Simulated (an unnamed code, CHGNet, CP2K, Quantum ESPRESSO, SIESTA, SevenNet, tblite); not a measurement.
**Bulk modulus of random wurtzite alloy of AlN and GaN (72 atoms) across programs**

How stiff is random wurtzite alloy of AlN and GaN (72 atoms) under an even change of volume, and do other programs and learned potentials give the same pressure and slope as plane waves?

Results are calculated, not measured.

## (1) The cell

The cell holds 72 atoms (27 Ga, 36 N and 9 Al), with edges of 9.51, 9.51 and 10.27 Å. Recipe: wurtzite AlN, 3 x 3 x 2 conventional cells, 27 of 36 Al sites given to Ga at random (x = 0.750), lattice by Vegard's rule (a = 3.17 Å, c = 5.134 Å); not relaxed, displaced by a Gaussian of 0.02 Å. Then the atoms were relaxed with SevenNet 0 in the fixed cell.

Bonds by pair of elements; cutoffs follow the first minimum of g(r), held within bounds set by covalent radii, and pairs that aren't listed don't count as bonded:

| pair A-B | cutoff (Å) | bonds | mean length (Å) | spread (Å) | shortest (Å) | B about A | A about B |
| --- | --- | --- | --- | --- | --- | --- | --- |
| N-Ga | 2.38 | 108 | 1.95 | 0.009 | 1.94 | 3 | 4 |
| N-Al | 2.33 | 36 | 1.90 | 0.006 | 1.88 | 1 | 4 |

## (2) The reference input

Quantum ESPRESSO 7.5: Kohn-Sham DFT, PBE, SSSP efficiency 1.3.0 pseudopotentials, plane waves. Its input, pw.in, for the unchanged cell:

```
&control
  calculation = 'scf'
  pseudo_dir = './pseudo'
  outdir = './tmp'
  disk_io = 'none'
  tprnfor = .true.
  tstress = .true.
/
&system
  ibrav = 0
  nat = 72
  ntyp = 3
  ecutwfc = 60
  ecutrho = 480
  nosym = .true.
  occupations = 'smearing'
  smearing = 'fd'
  degauss = 0.003675
/
&electrons
  conv_thr = 3.6e-07
  electron_maxstep = 100
  mixing_beta = 0.4
  mixing_mode = 'plain'
  diagonalization = 'david'
/
ATOMIC_SPECIES
Ga 69.723 Ga.upf
N 14.007 N.upf
Al 26.982 Al.upf
CELL_PARAMETERS angstrom
9.50940 0.00000 0.00000
-4.75470 8.23538 0.00000
0.00000 0.00000 10.26840
ATOMIC_POSITIONS crystal
Ga 0.00297 0.00220 0.00119
N 0.11169 0.22372 0.06590
Al 0.11307 0.22304 0.25022
N 0.00695 0.00426 0.30719
[... 66 atom lines left out ...]
Ga 0.78022 0.89038 0.75054
N 0.66630 0.66689 0.81139
K_POINTS gamma
```

```console
$ OMP_NUM_THREADS=1 mpirun -np 2 pw.x -in pw.in > output.txt
```

Run time: 7.2 min. Hardware: 2 MPI ranks of Arm Neoverse V1, shared host; peak memory 2.6 GiB; 14 min of CPU time.

It converged with an r.m.s. force component of 0.053 eV/Å and a pressure of 4.9 GPa.

## (3) Levels of theory

Every level solves the same cells as single points. CPU time is summed over a level's finished runs, on a host shared with the other runs, so it is rough; the force column is the median over cells of the r.m.s. difference of force components from the reference.

| level | basis or training data | k-points | runs finished | CPU time | peak memory (GiB) | force difference (meV/Å) |
| --- | --- | --- | --- | --- | --- | --- |
| QE, PBE | plane waves, SSSP efficiency, 60/480 Ry | Γ | 3 of 3 | 47 min | 2.7 | reference |
| CP2K double zeta, PBE | DZVP-MOLOPT-SR, GTH-PBE potentials, 800 Ry | Γ | 3 of 3 | - | - | 38 |
| SIESTA DZP, PBE | DZP orbitals, shift 0.01 Ry, mesh 500 Ry | Γ | 3 of 3 | - | - | 40 |
| tblite GFN1-xTB | tight binding with its own dispersion term | Γ | 3 of 3 | - | - | 195 |
| CHGNet r2SCAN | trained on r2SCAN plane-wave data | - | 3 of 3 | - | - | 40 |
| SevenNet 0 | trained on PBE(+U) plane-wave data | - | 3 of 3 | - | - | 51 |

The reference's own r.m.s. force component runs from 52 to 55 meV/Å over these cells. SevenNet 0 relaxed the atoms, so in the cells that it relaxed its own forces are small, and its entry isn't an independent test there.

## (4) Pressure against volume

The cell is scaled evenly with fractional positions held. The unchanged volume is 11.169 Å³ an atom. Pressures in GPa:

| level | -3 % | 0 | +3 % |
| --- | --- | --- | --- |
| QE, PBE | 11.41 | 4.88 | -0.72 |
| CP2K double zeta, PBE | 13.64 | 6.99 | 1.26 |
| SIESTA DZP, PBE | 14.19 | 7.48 | 1.85 |
| tblite GFN1-xTB | 23.79 | 17.99 | 13.04 |
| CHGNet r2SCAN | 5.01 | -0.23 | -5.75 |
| SevenNet 0 | 11.11 | 4.61 | -0.99 |

Energy less that of the unchanged cell at the same level, in meV an atom:

| level | -3 % | +3 % |
| --- | --- | --- |
| QE, PBE | 19.31 | -6.16 |
| CP2K double zeta, PBE | 21.40 | -8.35 |
| SIESTA DZP, PBE | 22.44 | -9.59 |
| tblite GFN1-xTB | 43.53 | -32.31 |
| CHGNet r2SCAN | 4.97 | 6.63 |
| SevenNet 0 | 16.26 | -3.64 |

## (5) Moduli

From the three volumes nearest the unchanged one: B from the slope of pressure against ln V and from the curvature of the energy, the pressure that the slope of the energy implies, and the volume change at which the printed pressure crosses zero (a dash if it doesn't within the range).

| level | B from pressures (GPa) | B from energies (GPa) | printed pressure (GPa) | pressure from energies (GPa) | zero pressure at (%) |
| --- | --- | --- | --- | --- | --- |
| QE, PBE | 202.1 | 209.5 | 4.88 | 6.09 | +2.6 |
| CP2K double zeta, PBE | 206.3 | 208.1 | 6.99 | 7.11 | - |
| SIESTA DZP, PBE | 205.7 | 204.8 | 7.48 | 7.66 | - |
| tblite GFN1-xTB | 179.2 | 178.8 | 17.99 | 18.13 | - |
| CHGNet r2SCAN | 179.1 | 184.9 | -0.23 | -0.40 | -0.1 |
| SevenNet 0 | 201.8 | 201.2 | 4.61 | 4.76 | +2.5 |

As a check by hand on the reference: from -3 to +3 % the pressure falls by 12.13 GPa while ln V grows by 0.0600, a ratio of 202.1 GPa.

Gap between the highest filled and the lowest empty level on the runs' k-points, in eV:

| level | -3 % | 0 | +3 % |
| --- | --- | --- | --- |
| QE, PBE | 2.64 | 2.42 | 2.21 |
| CP2K double zeta, PBE | 2.63 | 2.41 | 2.20 |
| SIESTA DZP, PBE | 2.70 | 2.48 | 2.26 |

## (6) Outcome

The plane-wave reference (PBE) gives a bulk modulus of 202.1 GPa from its pressures, at a volume where its pressure is 4.88 GPa; that pressure crosses zero at +2.6 %. Other programs at PBE: CP2K double zeta, PBE 206.3 GPa (+2 %) and SIESTA DZP, PBE 205.7 GPa (+2 %); their pressures lie +2.12 to +2.61 GPa from the reference's. Learned potentials: CHGNet r2SCAN 179.1 GPa (-11 %) and SevenNet 0 201.8 GPa (+0 %); their pressures lie -5.11 to -0.27 GPa from the reference's.

Tight binding: tblite GFN1-xTB 179.2 GPa (-11 %); its pressure lies +13.11 GPa from the reference's. The moduli are read at one volume but at unlike pressures, and a cell under tension is as a rule softer than one under compression. All slopes lie within 11 % of the reference's, while the pressures at one volume spread over 18.2 GPa, so the levels would settle at unlike volumes. Moduli from the energies run from 179 to 209 GPa, within 10 % of those from pressures. The reference's gap falls as the cell grows, from 2.64 eV at -3 % to 2.21 eV at +3 %.

Caveats: Atoms are held in fractional coordinates, so these moduli are upper bounds to relaxed ones. Three points at finite strain give rough moduli, at the given volume rather than at zero pressure. Pressures at a fixed plane-wave cutoff or in a small atom-centred basis hold some basis error. The reference samples only Γ, in a cell whose shortest periodic width is 8 Å. The reference isn't exact: its cutoffs and mesh weren't converged further here. SIESTA's automatically made basis is far from complete, and its potentials were converted by us (checked for H, C, O, Si, Ge and Ca alone). The learned potentials mimic data converged in k, so the sampling error of the reference's coarse mesh counts against them here, while programs on the same mesh share it. The reference's 60/480 Ry lie under the cutoffs that SSSP recommends for Ga (70/560 Ry). Spin–orbit coupling is left out. Where levels are smeared, the DFT runs use Fermi–Dirac occupations at 580 K (0.05 eV), and energies are free energies.

[Logs are printed without paths, hosts, clocks, repeated set-up lines and the standing remarks that a program may print on its own settings, such as how far it seeks lower states.]

[Hosts, paths, dates, database ids (printed as entryN), source tags and the programs' standing remarks are cut or masked in the printed files.]
